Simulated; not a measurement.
# SrBe3 (built on the sites of a database entry of Ca3Pb): phonon inputs changed, part 2 of 2

Which inputs matter for the phonons of SrBe3 (built on the sites of a database entry of Ca3Pb), and which break the run?

DFT PBEsol, scalar-relativistic, plane waves, norm-conserving pseudopotentials.

So far, highest frequency on the path or at a solved wavevector (cm⁻¹): step 3 (response at finite wavevector) 392.

The structure was built from a prototype and need not be the compound's stable phase.

### Step 5. Test: a typed displacement of 0.002 Å (continued)

Patterns of degenerate modes are one choice out of their space. Modes at Γ, with each element's share of the kinetic energy (negative means imaginary):

| mode | frequency (cm⁻¹) | symmetry | Be % | Sr % |
| --- | --- | --- | --- | --- |
| 1 | -311.4 | T1u | 98 | 2 |
| 2 | -311.4 | T1u | 98 | 2 |
| 3 | -311.4 | T1u | 98 | 2 |
| 4 | 0.0 | acoustic | 24 | 76 |
| 5 | 0.0 | acoustic | 24 | 76 |
| 6 | 0.0 | acoustic | 24 | 76 |
| 7 | 301.9 | T2u | 100 | 0 |
| 8 | 301.9 | T2u | 100 | 0 |
| 9 | 301.9 | T2u | 100 | 0 |
| 10 | 327.5 | T1u | 78 | 22 |
| 11 | 327.5 | T1u | 78 | 22 |
| 12 | 327.5 | T1u | 78 | 22 |

With finite displacements and a typed displacement of 0.002 Å in place of linear response, the modes at Γ move by less than 0.1 cm⁻¹.

### Step 6. Test: a typed displacement of 0.0005 Å

The change under test: a typed displacement of 0.0005 Å. A short step drowns in force noise and a long one picks up anharmonic terms. Against the base run the input also has finite displacements, to which this key belongs, in place of linear response, in the unit cell.

File input.yaml:

```yaml
crystal:
  lattice:
    - [4.1890090279, 0.0, 0.0]
    - [0.0, 4.1890090279, 0.0]
    - [0.0, 0.0, 4.1890090279]
  atoms:
    - { symbol: Be, position: [0.0, 0.5, 0.5] }
    - { symbol: Be, position: [0.5, 0.5, 0.0] }
    - { symbol: Be, position: [0.5, 0.0, 0.5] }
    - { symbol: Sr, position: [0.0, 0.0, 0.0] }
kpoints:
  mp_grid: { grid: [10, 10, 10] }
hamiltonian:
  xc: pbesol
  pseudopotentials: { kind: nc }
scf:
  occupations: { method: methfessel_paxton, width: 0.15 }
output:
  eigenvalues: true
phonons:
  method: fd
  supercell: [1, 1, 1]
  amplitude: 0.0005
```

Run with:

```console
$ dft run input.yaml --threads 4 --pin off --max-ram 7168MiB --backend cpu --events-out ev --progress --plain --runs-dir out
```

Numbers of over 12 decimals in the logs are rounded to 6 here.

The program printed:

```text
[...]
Crystal: 4 atoms, lattice volume = 73.508 Å³
Basis set: ecut = 1197.300995 eV, 6931 PW (Γ), exchange–correlation on 96×96×96 points (8 copies of the dense FFT grid, shifted against one another)
Bands: 15, of which v1, the nominal top of the filled ones, is band 11 counted from 1 (10 counted from 0)
Symmetry: 48 space group operations
k-points: 56 of 1000
[...]
SCF iter   1: F=—  HF=-2059.908706 eV  |F-HF|=—  |Δ(HF+E_count)|=         —  Δρ=2.86e-2  dr2=7.30e-1  ethr=3.10e-3  ⟨swp⟩=6.1  Hψ=5408  notcnv=0
[...]
SCF iter  10: F=-2059.633102 eV  HF=-2059.633102 eV  |F-HF|=0.00e0  |Δ(HF+E_count)|=  1.36e-12  S|Δr|=    0.00e0  Δρ=1.95e-8  dr2=2.60e-13  ethr=1.00e-12  ⟨swp⟩=7.1  Hψ=4398  notcnv=0
[...]
SCF 1 converged in 10 iterations: F = -2059.633102 eV  dr2 = 2.60e-13
Symmetry: 6 space group operations
k-points: 116 of 1000 (time reversal used)
[...]
SCF iter   7: F=-2059.633101 eV  HF=-2059.633101 eV  |F-HF|=4.55e-13  |Δ(HF+E_count)|=  4.55e-13  S|Δr|=    0.00e0  Δρ=1.35e-8  dr2=3.29e-14  ethr=1.00e-12  ⟨swp⟩=4.1  Hψ=8114  notcnv=0
SCF 2 converged in 7 iterations: F = -2059.633101 eV  dr2 = 3.29e-14
Symmetry: 2 space group operations
k-points: 282 of 1000 (time reversal used)
[...]
SCF iter   6: F=-2059.633102 eV  HF=-2059.633102 eV  |F-HF|=4.55e-13  |Δ(HF+E_count)|=  9.09e-13  S|Δr|=    0.00e0  Δρ=1.40e-8  dr2=1.16e-13  ethr=1.00e-12  ⟨swp⟩=4.3  Hψ=20560  notcnv=0
SCF 3 converged in 6 iterations: F = -2059.633102 eV  dr2 = 1.16e-13
SCF converged after 10 iterations
[...]
Free energy (F): -2059.633102 eV
[...]
Internal energy: -2059.634117 eV  (E = F + TS)
E sigma→0 (E₀):  -2059.633355 eV
Entropy (-TS):   0.001015 eV (0.254 meV/atom)
Fermi energy:    5.807480 eV
[...]
--- Band table (eV; the first three rows and the last of 56) ---
  k-point 0: bands = [... 7 lower, -0.5106, 5.5304, 5.5304, 6.1760, 6.1760, 6.1760, 10.5904, 10.5904]
  k-point 1: bands = [... 7 lower, -0.4149, 4.9729, 5.5709, 6.1585, 6.1585, 6.6632, 9.8396, 9.8396]
  k-point 2: bands = [... 7 lower, -0.1359, 4.1168, 5.6863, 6.1006, 6.1006, 7.3996, 9.2612, 9.2612]
  k-point 55: bands = [... 7 lower, 3.8022, 3.8022, 3.8022, 3.8560, 5.6287, 5.6287, 5.6287, 11.5379]
[...]
ASR residual: 2.934e-5 → 0.000e0 eV/Å²; symmetrization residual: 6.194e-6 eV/Å²
  largest component of a force at the reference: 9.6e-29 eV/Å
  ASR residual per site (eV/Å²): 2.93e-5 2.93e-5 2.93e-5 4.76e-6
[...]
```

Elapsed: 31 s, on 4 threads of Arm Neoverse V2, shared host; peak memory 1.3 GiB.

This step gave:

```yaml
sum_rule_residual_before_enforcement: 2.93e-5 eV/Å²
```

Patterns of degenerate modes are one choice out of their space. The modes at Γ (shares of kinetic energy by element, %) (negative means imaginary):

| mode | frequency (cm⁻¹) | symmetry | Be % | Sr % |
| --- | --- | --- | --- | --- |
| 1 | -311.4 | T1u | 98 | 2 |
| 2 | -311.4 | T1u | 98 | 2 |
| 3 | -311.4 | T1u | 98 | 2 |
| 4 | 0.0 | acoustic | 24 | 76 |
| 5 | 0.0 | acoustic | 24 | 76 |
| 6 | 0.0 | acoustic | 24 | 76 |
| 7 | 301.9 | T2u | 100 | 0 |
| 8 | 301.9 | T2u | 100 | 0 |
| 9 | 301.9 | T2u | 100 | 0 |
| 10 | 327.5 | T1u | 78 | 22 |
| 11 | 327.5 | T1u | 78 | 22 |
| 12 | 327.5 | T1u | 78 | 22 |

With finite displacements and a typed displacement of 0.0005 Å in place of linear response, the modes at Γ move by less than 0.1 cm⁻¹.

### Step 7. What came out

```
highest optical mode at the zone centre (no LO-TO term), base                             : 328 cm⁻¹
lowest optical zone-centre mode, base                                                     : -311 cm⁻¹
highest optical mode at the zone centre (no LO-TO term), a typed displacement of 0.002 Å  : 328 cm⁻¹
lowest optical zone-centre mode, a typed displacement of 0.002 Å                          : -311 cm⁻¹
highest optical mode at the zone centre (no LO-TO term), a typed displacement of 0.0005 Å : 328 cm⁻¹
lowest optical zone-centre mode, a typed displacement of 0.0005 Å                         : -311 cm⁻¹
```

What this shows: With a path without a q mesh the run was refused at the start: a path without a q mesh. With finite displacements and a typed displacement of 0.002 Å in place of linear response, the modes at Γ move by less than 0.1 cm⁻¹. With finite displacements and a typed displacement of 0.0005 Å in place of linear response, the modes at Γ move by less than 0.1 cm⁻¹. The base run itself has imaginary modes: it ran to its end, but the structure is not a minimum. The q mesh stands for a supercell only 8.4 Å across, so branches between the solved wavevectors are rough. With no gap, or one that is small against the smearing, the frequencies hang on the k mesh and the smearing, most of all near Kohn anomalies. A phonon run warned that its eigensolver left some bands unconverged in a pass. The starting cell was built on a prototype and not taken from a measurement, so the phase need not exist. These are harmonic frequencies at zero temperature: anharmonic shifts, linewidths and thermal expansion are left out.

[Logs are printed without paths, hosts, clocks, repeated set-up lines and the standing remarks that a program may print on its own settings, such as how far it seeks lower states.]

[Hosts, paths, dates, database ids (printed as entryN), source tags and the programs' standing remarks are cut or masked in the printed files.]
